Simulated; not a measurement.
## Sc on Re(0001): change of the work function

How does one ordered layer of Sc (hcp site) change the work function of Re(0001), and what dipole does each adsorbate carry?

Method: plane-wave DFT, r2SCAN, built-in PAW.

## Step 1: Set-up

The cell holds 4 atoms: 4 Re. Its edges and angles: a = 2.760 Å, b = 2.760 Å, c = 24.686 Å, α = 90.0°, β = 90.0°, γ = 60.0°. Vacuum lies along c.

## Step 2: The clean slab

The bare slab comes first, as the zero from which every change is counted. The two lowest layers are held at bulk places and the upper ones relax. The dipole correction removes the false field that a one-sided slab makes across the periodic vacuum, so each face gets a flat vacuum level of its own.

File input.yaml:

```yaml
crystal:
  lattice:
    - [2.76, 0.0, 0.0]
    - [1.38, 2.3902301144, 0.0]
    - [0.0, 0.0, 24.6861]
  atoms:
    - { symbol: Re, position: [0.6666666667, 0.6666666667, 0.3645776368] }
    - { symbol: Re, position: [0.0, 0.0, 0.4548592123] }
    - { symbol: Re, position: [0.6666666667, 0.6666666667, 0.5451407877] }
    - { symbol: Re, position: [0.0, 0.0, 0.6354223632] }
kpoints:
  mp_grid: { grid: [12, 12, 1] }
hamiltonian:
  xc: r2scan
scf:
  occupations: { method: fermi_dirac, width: 0.1 }
  convergence: { dr2_threshold: 1.0e-08 }
efield:
  axis: 3
  dipole_correction: true
  ramp_position: 0.97
  ramp_width: 0.06
relax:
  f_tol: 0.02
  max_steps: 60
  constraints: [{ sites: [0, 1] }]
output:
  write_potential: true
  write_density: true
  volumetric_format: npy
```

Command:

```
dft run input.yaml --threads 4 --pin off --max-ram 12288MiB --backend cpu --events-out ev --progress --plain --runs-dir out
```

Numbers of over 12 decimals in the logs are rounded to 6 here.

Log:

```text
Engine: dft, aarch64-unknown-linux-gnu
Pseudopotentials: kind: paw
Pseudopotential: Re, paw, valence charge 15, recommended cutoff 500 eV (meta_gga), Re.paw
Functional definition: r2SCAN
  parameter k0 = 0.174
  parameter k1 = 0.065
  parameter a1 = 4.9479
  exchange = r2scan_x(k0 = k0, k1 = k1, a1 = a1)
  correlation = r2scan_c
Crystal: 4 atoms, lattice volume = 162.855 Å³
Basis set: ecut = 500 eV, 3979 PW (Γ), exchange–correlation on 96×96×768 points (64 copies of the dense FFT grid, shifted against one another)
Bands: 36, of which v1, the nominal top of the filled ones, is band 30 counted from 1 (29 counted from 0)
Symmetry: 6 space group operations
k-points: 19 of 144 (time reversal used)
Non-local potential: Re, projectors of the file, l = 0: 3, l = 1: 2, l = 2: 2, l = 3: 1
PAW form: soft (Blöchl's): semilocal exchange-correlation on the pseudo side does not see the compensation charge
PAW frozen core: Re, regenerated for the run's functional (the file was generated under x = pbe(κ = 0.804, μ = 0.219515), c = pbe(β = 0.066725))
PAW one-centre angular grid: Re, 590 points (default); XC on 160 Gauss nodes
Initial density: superposition of atomic densities (neutral atoms: chi_scale 0, normalization atom), corrected by the library's trained network
Initial wavefunctions: pseudopotential atomic-orbital guess
Functional: x = r2scan, c = r2scan; τ floored in thin density (d = 2e-4 eV/Å³)
SCF iter   1: F=—  HF=-43520.773459 eV  |F-HF|=—  |Δ(HF+E_count)|=         —  Δρ=7.85e-3  dr2=5.24e-1  dr2_τ=2.99e-1  ethr=1.77e-3  p=0.000 e·Å  D=5.11e-14 V/Å  ΔV_dip=-0.00 eV  dr2_dipole=9.44e-8  V_vac-E_F(+/−)=5.34/5.34 eV  ⟨swp⟩=8.1  Hψ=3377  notcnv=0
efield: sawtooth ramp at fractional position 0.9700 (set: `efield.ramp_position`, or a place that a band, a saddle search or an elastic batch's reference lends), width 0.0600; the density the first Hamiltonian is built on has a dipole p = 0.000 e·Å; the dipole correction subtracts the counter field D = 5.11e-14 V/Å, which shifts the + side's vacuum level by -0.00 eV against the − side's; the planar-averaged density in the ramp window peaks in size at 8.6e-6 e/Å³
preconditioner: auto → LDOS  [metal: Δε(μ)=0.046 eV  Ē_g=5.184 eV  σ=0.100 eV  W_gap=0.11  n_scr=18 (ndim 8)  ℏωp=15.4 eV  f_vac=0.568  D(μ)=3.08/eV (n_scr^D=14)  β→1.0]
SCF iter   2: F=—  HF=-43520.822023 eV  |F-HF|=—  |Δ(HF+E_count)|=   4.86e-2  Δρ=3.12e-3  dr2=6.36e-2  dr2_τ=7.77e-3  ethr=8.73e-4  p=0.000 e·Å  D=1.11e-6 V/Å  ΔV_dip=-0.00 eV  dr2_dipole=4.07e-8  V_vac-E_F(+/−)=5.07/5.07 eV  ⟨swp⟩=2.2  Hψ=1147  notcnv=0
SCF iter   3: F=—  HF=-43520.821066 eV  |F-HF|=—  |Δ(HF+E_count)|=   9.57e-4  Δρ=1.21e-3  dr2=8.06e-3  dr2_τ=4.04e-4  ethr=1.06e-4  p=-0.000 e·Å  D=-5.23e-6 V/Å  ΔV_dip=0.00 eV  dr2_dipole=1.97e-9  V_vac-E_F(+/−)=5.17/5.17 eV  ⟨swp⟩=2.4  Hψ=1170  notcnv=0
SCF iter   4: F=—  HF=-43520.819757 eV  |F-HF|=—  |Δ(HF+E_count)|=   1.31e-3  Δρ=3.92e-4  dr2=3.64e-4  dr2_τ=4.08e-5  ethr=1.34e-5  p=-0.000 e·Å  D=-3.00e-6 V/Å  ΔV_dip=0.00 eV  dr2_dipole=1.47e-10  V_vac-E_F(+/−)=5.15/5.15 eV  ⟨swp⟩=2.4  Hψ=1077  notcnv=0
SCF iter   5: F=—  HF=-43520.819962 eV  |F-HF|=—  |Δ(HF+E_count)|=   2.05e-4  Δρ=1.09e-4  dr2=7.23e-5  dr2_τ=4.34e-6  ethr=6.07e-7  p=-0.000 e·Å  D=-6.82e-7 V/Å  ΔV_dip=0.00 eV  dr2_dipole=5.10e-11  V_vac-E_F(+/−)=5.15/5.15 eV  ⟨swp⟩=2.8  Hψ=1329  notcnv=0
SCF iter   6: F=—  HF=-43520.819954 eV  |F-HF|=—  |Δ(HF+E_count)|=   7.78e-6  Δρ=3.36e-5  dr2=3.59e-6  dr2_τ=1.85e-7  ethr=1.20e-7  p=-0.000 e·Å  D=-1.23e-7 V/Å  ΔV_dip=0.00 eV  dr2_dipole=9.39e-13  V_vac-E_F(+/−)=5.15/5.15 eV  ⟨swp⟩=2.3  Hψ=994  notcnv=0
SCF iter   7: F=—  HF=-43520.820226 eV  |F-HF|=—  |Δ(HF+E_count)|=   2.71e-4  Δρ=1.02e-5  dr2=4.05e-7  dr2_τ=2.36e-8  ethr=5.99e-9  p=-0.000 e·Å  D=-5.51e-8 V/Å  ΔV_dip=0.00 eV  dr2_dipole=6.22e-12  V_vac-E_F(+/−)=5.15/5.15 eV  ⟨swp⟩=3.0  Hψ=1185  notcnv=0
SCF iter   8: F=—  HF=-43520.820226 eV  |F-HF|=—  |Δ(HF+E_count)|=   1.13e-7  Δρ=2.45e-6  dr2=1.40e-8  dr2_τ=4.54e-9  ethr=6.75e-10  p=0.000 e·Å  D=1.52e-8 V/Å  ΔV_dip=-0.00 eV  dr2_dipole=6.31e-14  V_vac-E_F(+/−)=5.15/5.15 eV  ⟨swp⟩=2.7  Hψ=1240  notcnv=0
SCF iter   9: F=-43520.820226 eV  HF=-43520.820226 eV  |F-HF|=7.20e-10  |Δ(HF+E_count)|=   4.01e-9  Δρ=6.06e-7  dr2=7.53e-10  dr2_τ=1.57e-10  ethr=1.67e-11  p=0.000 e·Å  D=4.25e-10 V/Å  ΔV_dip=-0.00 eV  dr2_dipole=6.60e-15  V_vac-E_F(+/−)=5.15/5.15 eV  ⟨swp⟩=11.2  Hψ=5261  notcnv=0
SCF 1 converged in 9 iterations: F = -43520.820226 eV  dr2 = 7.53e-10
  greatest PAW one-centre occupation: 1.000 electrons in one spin orbital (limit 2), on the Re atom at site 1 (counted from 0), in its partial waves of l = 0
relax step   1: F+E_penalty+E_count = -43520.82022598 eV  Δ(F+E_penalty+E_count) = +0.000e0 eV  max|allowed force component| = 1.617e0 eV/Å  Δτ_max = 0.0000 Å  (9 SCF iters, accepted)
Initial density: handed on by an earlier stage of this run
Initial wavefunctions: those handed on with the density
iter 1 solved again at ethr=2.44e-3 eV; its pass at ethr=3.10e-3 eV (dr2=1.47e0 eV) is discarded
SCF iter   1: F=—  HF=-43519.777124 eV  |F-HF|=—  |Δ(HF+E_count)|=         —  Δρ=1.60e-2  dr2=1.51e0  dr2_τ=8.60e0  ethr=2.44e-3  p=0.000 e·Å  D=5.86e-8 V/Å  ΔV_dip=-0.00 eV  dr2_dipole=2.50e-7  V_vac-E_F(+/−)=5.21/5.21 eV  ⟨swp⟩=1.2  Hψ=3204  notcnv=0
efield: sawtooth ramp at fractional position 0.9700 (set: `efield.ramp_position`, or a place that a band, a saddle search or an elastic batch's reference lends), width 0.0600; the density the first Hamiltonian is built on has a dipole p = 0.000 e·Å; the dipole correction subtracts the counter field D = 5.86e-8 V/Å, which shifts the + side's vacuum level by -0.00 eV against the − side's; the planar-averaged density in the ramp window peaks in size at 1.5e-7 e/Å³
preconditioner: auto → LDOS  [metal: Δε(μ)=0.055 eV  Ē_g=5.443 eV  σ=0.100 eV  W_gap=0.14  n_scr=18 (ndim 8)  ℏωp=15.4 eV  f_vac=0.578  D(μ)=2.62/eV (n_scr^D=12)  β→1.0]
SCF iter   2: F=—  HF=-43520.991200 eV  |F-HF|=—  |Δ(HF+E_count)|=    1.21e0  Δρ=1.50e-2  dr2=1.62e0  dr2_τ=7.97e-2  ethr=2.44e-3  p=0.027 e·Å  D=3.04e-2 V/Å  ΔV_dip=-0.75 eV  dr2_dipole=2.46e-2  V_vac-E_F(+/−)=4.46/5.21 eV  ⟨swp⟩=3.1  Hψ=1580  notcnv=0  defer=1
SCF iter   3: F=—  HF=-43520.711338 eV  |F-HF|=—  |Δ(HF+E_count)|=   2.80e-1  Δρ=4.08e-3  dr2=1.45e-1  dr2_τ=2.40e-3  ethr=2.44e-3  p=0.017 e·Å  D=1.90e-2 V/Å  ΔV_dip=-0.47 eV  dr2_dipole=5.42e-2  V_vac-E_F(+/−)=4.79/5.26 eV  ⟨swp⟩=2.1  Hψ=1214  notcnv=0
[...]
efield: sawtooth ramp at fractional position 0.9700 (set: `efield.ramp_position`, or a place that a band, a saddle search or an elastic batch's reference lends), width 0.0600; the density the first Hamiltonian is built on has a dipole p = 0.009 e·Å; the dipole correction subtracts the counter field D = 1.03e-2 V/Å, which shifts the + side's vacuum level by -0.26 eV against the − side's; the planar-averaged density in the ramp window peaks in size at 1.6e-7 e/Å³
preconditioner: auto → LDOS  [metal: Δε(μ)=0.097 eV  Ē_g=5.254 eV  σ=0.100 eV  W_gap=0.24  n_scr=18 (ndim 8)  ℏωp=15.4 eV  f_vac=0.573  D(μ)=2.87/eV (n_scr^D=14)  β→1.0]
SCF iter   2: F=—  HF=-43520.935095 eV  |F-HF|=—  |Δ(HF+E_count)|=   4.84e-2  Δρ=1.65e-3  dr2=1.90e-2  dr2_τ=7.64e-4  ethr=5.43e-5  p=0.006 e·Å  D=6.13e-3 V/Å  ΔV_dip=-0.15 eV  dr2_dipole=3.65e-4  V_vac-E_F(+/−)=5.05/5.20 eV  ⟨swp⟩=3.4  Hψ=1525  notcnv=0
SCF iter   3: F=—  HF=-43520.932031 eV  |F-HF|=—  |Δ(HF+E_count)|=   3.06e-3  Δρ=4.27e-4  dr2=5.57e-4  dr2_τ=7.18e-5  ethr=3.16e-5  p=0.007 e·Å  D=7.81e-3 V/Å  ΔV_dip=-0.19 eV  dr2_dipole=9.36e-7  V_vac-E_F(+/−)=5.01/5.20 eV  ⟨swp⟩=2.0  Hψ=954  notcnv=0
SCF iter   4: F=—  HF=-43520.932149 eV  |F-HF|=—  |Δ(HF+E_count)|=   1.18e-4  Δρ=1.56e-4  dr2=6.03e-5  dr2_τ=3.84e-6  ethr=9.28e-7  p=0.007 e·Å  D=8.17e-3 V/Å  ΔV_dip=-0.20 eV  dr2_dipole=1.40e-6  V_vac-E_F(+/−)=5.00/5.20 eV  ⟨swp⟩=2.5  Hψ=1245  notcnv=0
SCF iter   5: F=—  HF=-43520.932165 eV  |F-HF|=—  |Δ(HF+E_count)|=   1.56e-5  Δρ=5.58e-5  dr2=1.93e-5  dr2_τ=1.40e-6  ethr=1.00e-7  p=0.007 e·Å  D=8.18e-3 V/Å  ΔV_dip=-0.20 eV  dr2_dipole=2.55e-6  V_vac-E_F(+/−)=4.99/5.20 eV  ⟨swp⟩=2.6  Hψ=1292  notcnv=0
SCF iter   6: F=—  HF=-43520.932161 eV  |F-HF|=—  |Δ(HF+E_count)|=   4.17e-6  Δρ=1.77e-5  dr2=6.80e-7  dr2_τ=9.16e-8  ethr=3.21e-8  p=0.007 e·Å  D=8.23e-3 V/Å  ΔV_dip=-0.20 eV  dr2_dipole=6.15e-8  V_vac-E_F(+/−)=4.99/5.20 eV  ⟨swp⟩=2.5  Hψ=1129  notcnv=0
SCF iter   7: F=—  HF=-43520.932424 eV  |F-HF|=—  |Δ(HF+E_count)|=   2.63e-4  Δρ=5.33e-6  dr2=7.37e-8  dr2_τ=7.82e-9  ethr=1.13e-9  p=0.007 e·Å  D=8.23e-3 V/Å  ΔV_dip=-0.20 eV  dr2_dipole=1.20e-8  V_vac-E_F(+/−)=4.99/5.20 eV  ⟨swp⟩=2.7  Hψ=1258  notcnv=0
SCF iter   8: F=-43520.932424 eV  HF=-43520.932424 eV  |F-HF|=2.13e-9  |Δ(HF+E_count)|=   4.00e-8  Δρ=1.58e-6  dr2=8.27e-9  dr2_τ=7.88e-10  ethr=1.67e-11  p=0.007 e·Å  D=8.24e-3 V/Å  ΔV_dip=-0.20 eV  dr2_dipole=3.73e-11  V_vac-E_F(+/−)=4.99/5.20 eV  ⟨swp⟩=11.9  Hψ=5527  notcnv=0
SCF 4 converged in 8 iterations: F = -43520.932424 eV  dr2 = 8.27e-9
relax step   4: F+E_penalty+E_count = -43520.93242387 eV  Δ(F+E_penalty+E_count) = -7.494e-3 eV  max|allowed force component| = 3.762e-3 eV/Å  Δτ_max = 0.0282 Å  (8 SCF iters, accepted)
NSCF: frozen V_eff on 19 k-points
the band table was solved once a step of the walk had ended and its energy, with any forces and stress, was formed, with the checks that follow a solve (3275 applications of the Hamiltonian). They found nothing against the state; the energy, forces and stress were not computed again (output.eigenvalues in the input reference)
iter 1 solved again at ethr=1.31e-11 eV; its pass at ethr=3.10e-3 eV (dr2=7.85e-9 eV) is discarded
SCF iter   1: F=—  HF=-43520.932424 eV  |F-HF|=—  |Δ(HF+E_count)|=         —  Δρ=1.58e-6  dr2=8.30e-9  dr2_τ=7.88e-10  ethr=1.31e-11  p=0.007 e·Å  D=8.24e-3 V/Å  ΔV_dip=-0.20 eV  dr2_dipole=3.74e-11  V_vac-E_F(+/−)=4.99/5.20 eV  ⟨swp⟩=1.0  Hψ=2487  notcnv=0
efield: sawtooth ramp at fractional position 0.9700 (kept from the solve that this one continues, or follows in the run), width 0.0600; the density the first Hamiltonian is built on has a dipole p = 0.007 e·Å; the dipole correction subtracts the counter field D = 8.24e-3 V/Å, which shifts the + side's vacuum level by -0.20 eV against the − side's; the planar-averaged density in the ramp window peaks in size at 1.8e-7 e/Å³
preconditioner: auto → LDOS  [metal: Δε(μ)=0.102 eV  Ē_g=5.262 eV  σ=0.100 eV  W_gap=0.25  n_scr=18 (ndim 8)  ℏωp=15.4 eV  f_vac=0.573  D(μ)=2.82/eV (n_scr^D=12)  β→1.0]
SCF iter   2: F=-43520.932424 eV  HF=-43520.932424 eV  |F-HF|=2.05e-9  |Δ(HF+E_count)|=   3.06e-9  Δρ=7.44e-7  dr2=3.28e-9  dr2_τ=1.98e-10  ethr=1.31e-11  p=0.007 e·Å  D=8.24e-3 V/Å  ΔV_dip=-0.20 eV  dr2_dipole=8.26e-11  V_vac-E_F(+/−)=4.99/5.20 eV  ⟨swp⟩=11.0  Hψ=5010  notcnv=0
SCF 5 converged in 2 iterations: F = -43520.932424 eV  dr2 = 3.28e-9
NSCF: frozen V_eff on 19 k-points
the band table was solved once a step of the walk had ended and its energy, with any forces and stress, was formed, with the checks that follow a solve (3200 applications of the Hamiltonian). They found nothing against the state; the energy, forces and stress were not computed again (output.eigenvalues in the input reference)
WARN: The output density's exchange-correlation potential varies sharply where the density is thin. Do not read a vacuum level from v_tot or v_xc, or from such a field of the output density. On a cell that repeats whose density bears no net charge and no dipole along the vacuum's axis use v_es (v_loc + v_h of the components); under efield.dipole_correction with no amplitude use v_es + v_field, which holds any externa [...]
SCF converged after 2 iterations
Free energy (F): -43520.932424 eV
Harris-Foulkes:  -43520.932424 eV  (|F-HF|=2.05e-9)
Internal energy: -43520.833250 eV  (E = F + TS)
E sigma→0 (E₀):  -43520.882837 eV
Entropy (-TS):   -0.099174 eV (-24.793 meV/atom)
Fermi energy:    5.405227 eV
Dipole field:    D = 0.008253 V/Å  (p = 0.007427 e·Å, saw-weighted, corrected)
Work function:   Φ+ = 4.9937 eV   Φ− = 5.1974 eV
Levels:          The Fermi level and band energies are counted from a zero that moves with the ramp; work functions are not
--- Per-component energies (eV) ---
  E_band       = -1442.169408
  E_kinetic    = 2158.533624
  E_local      = -88317.412550  (includes V_loc(G=0)·N_el)
  E_nonlocal   = 200.969648
  E_hartree    = 43184.636281
  E_xc         = -1542.824784
  E_vxc        = -1356.163622  (∫ρ·V_xc dr)
  E_paw        = -34757.264866  (= ΣΔE_a)
  E_vpaw       = -568.369561  (= ΣTr[D̂ρ^β])
  E_aug_tail   = -0.000137  (compensation charges beyond the density's cutoff)
  E_vtau       = 70.990566  (kinetic-family band-sum trace: ∫τ·v_τ [+ j·A + Jᵃ·Aᵃ] dr)
  E_efield     = 0.000031  (sawtooth field / dipole correction)
  E_vefield    = -0.000353  (∫n·V_field dr)
  E_ewald      = 35554.412986
  E_core_change = -1.883482  (= ΣΔE_core)
  E_smearing   = -0.099174  (= −TS)
  E_closure    = -0.000000  (closes the sum)
  Σ components = -43520.932424   (vs F -43520.932424, Δ=0.00e0)
--- Forces (eV/Å), atoms counted from 1 ---
  atom   1  Re    -0.00000000     0.00000000     1.53404795
  atom   2  Re     0.00000000    -0.00000000    -1.52955976
  atom   3  Re    -0.00000000     0.00000000    -0.00383152
  atom   4  Re     0.00000000    -0.00000000    -0.00065843
  max |Σ_I F_I| component: 1.75e-6 eV/Å
--- Band table (eV; the first three rows and the last of 19) ---
  k-point 0: bands = [... 26 lower, 3.9842, 4.2663, 4.2663, 4.4977, 4.4977, 5.1241, 6.0965, 6.3686, ... 2 higher]
  k-point 1: bands = [... 26 lower, 4.0619, 4.2544, 4.2908, 4.4851, 4.7187, 5.1082, 5.4638, 6.2436, ... 2 higher]
  k-point 2: bands = [... 26 lower, 4.2360, 4.4478, 4.6008, 4.7091, 5.0353, 5.1383, 5.3444, 6.2138, ... 2 higher]
  k-point 18: bands = [... 26 lower, 3.8245, 3.8279, 3.8338, 5.3031, 6.3477, 7.7803, 8.0765, 8.1674, ... 2 higher]
--- Relaxed structure (4 steps of the walk, 3 accepted, 0 SCFs on fresh bases) ---
  F+E_penalty+E_count = -43520.93242387 eV   max|allowed force component| = 3.762e-3 eV/Å
  atoms:
    - { symbol: Re, position: [0.666667, 0.666667, 0.3645776368] }
    - { symbol: Re, position: [0.0, 0.0, 0.4548592123] }
    - { symbol: Re, position: [0.666667, 0.666667, 0.548026] }
    - { symbol: Re, position: [5.254951830221053e-19, -1.0509903660442096e-18, 0.632673] }
```

It took 28 s on 4 threads of Arm Neoverse V2, shared host; peak memory 0.9 GiB.

The steps of the relaxation:

| step | energy less that of the first step (eV) | largest force component (eV/Å) |
| --- | --- | --- |
| 1 | 0.0000 | 1.6165 |
| 2 | 0.1154 | 3.0599 |
| 3 | -0.1047 | 0.4781 |
| 4 | -0.1122 | 0.0038 |

Relaxation step 2 was tried and not accepted.

The run keeps the 6 symmetry operations that it works with, so distortions that break them were not tested.

The atoms that moved most (Å):

| atom | dx | dy | dz | length |
| --- | --- | --- | --- | --- |
| Re3 | 0.000 | 0.000 | 0.071 | 0.071 |
| Re4 | 0.000 | 0.000 | -0.068 | 0.068 |

Numbers from this step:

* energy at zero smearing: -43520.8828 eV
* work function, upper face: 4.994 eV
* work function, lower face: 5.197 eV
* dipole along the normal: 0.007427 e·Å
* step between the vacuum levels: -0.2037 eV

Running mean over 2.2287 Å of the planar mean; the ramp of the sawtooth is left out. Electron's electrostatic potential energy less the Fermi level against z:

| z (Å) | electron's electrostatic potential energy less the Fermi level (eV) |
| --- | --- |
| 3.0 | 5.20 |
| 3.5 | 5.20 |
| 4.0 | 5.20 |
| 4.5 | 5.19 |
| 5.0 | 5.19 |
| 5.5 | 5.16 |
| 6.0 | 5.08 |
| 6.5 | 4.77 |
| 7.0 | 3.71 |
| 7.5 | 0.167 |
| 8.0 | -5.96 |
| 8.5 | -11.1 |
| 9.0 | -12.8 |
| 9.5 | -13.0 |
| 10.0 | -13.1 |
| 10.5 | -13.1 |
| 11.0 | -13.2 |
| 11.5 | -13.0 |
| 12.0 | -12.6 |
| 12.5 | -12.4 |
| 13.0 | -12.8 |
| 13.5 | -13.3 |
| 14.0 | -14.1 |
| 14.5 | -14.7 |
| 15.0 | -14.3 |
| 15.5 | -13.2 |
| 16.0 | -11.8 |
| 16.5 | -7.46 |
| 17.0 | -1.23 |
| 17.5 | 3.05 |
| 18.0 | 4.45 |
| 18.5 | 4.84 |
| 19.0 | 4.95 |
| 19.5 | 4.98 |
| 20.0 | 4.99 |
| 20.5 | 4.99 |
| 21.0 | 4.99 |
| 21.5 | 4.99 |

The relaxation took 4 steps and lowered the energy by 0.11 eV; the largest force on the free atoms ends at 0.0038 eV/Å.

The work function of the upper face is 4.99 eV.

[end of part 1 of 4]

[Logs are printed without paths, hosts, clocks, repeated set-up lines and the standing remarks that a program may print on its own settings, such as how far it seeks lower states.]

[Hosts, paths, dates, database ids (printed as entryN), source tags and the programs' standing remarks are cut or masked in the printed files.]

[Maps of the electrostatic potential energy from the program leave out the sawtooth potential of an applied field or a dipole correction, so their vacuum need not be flat; planar profiles and work functions include it.]
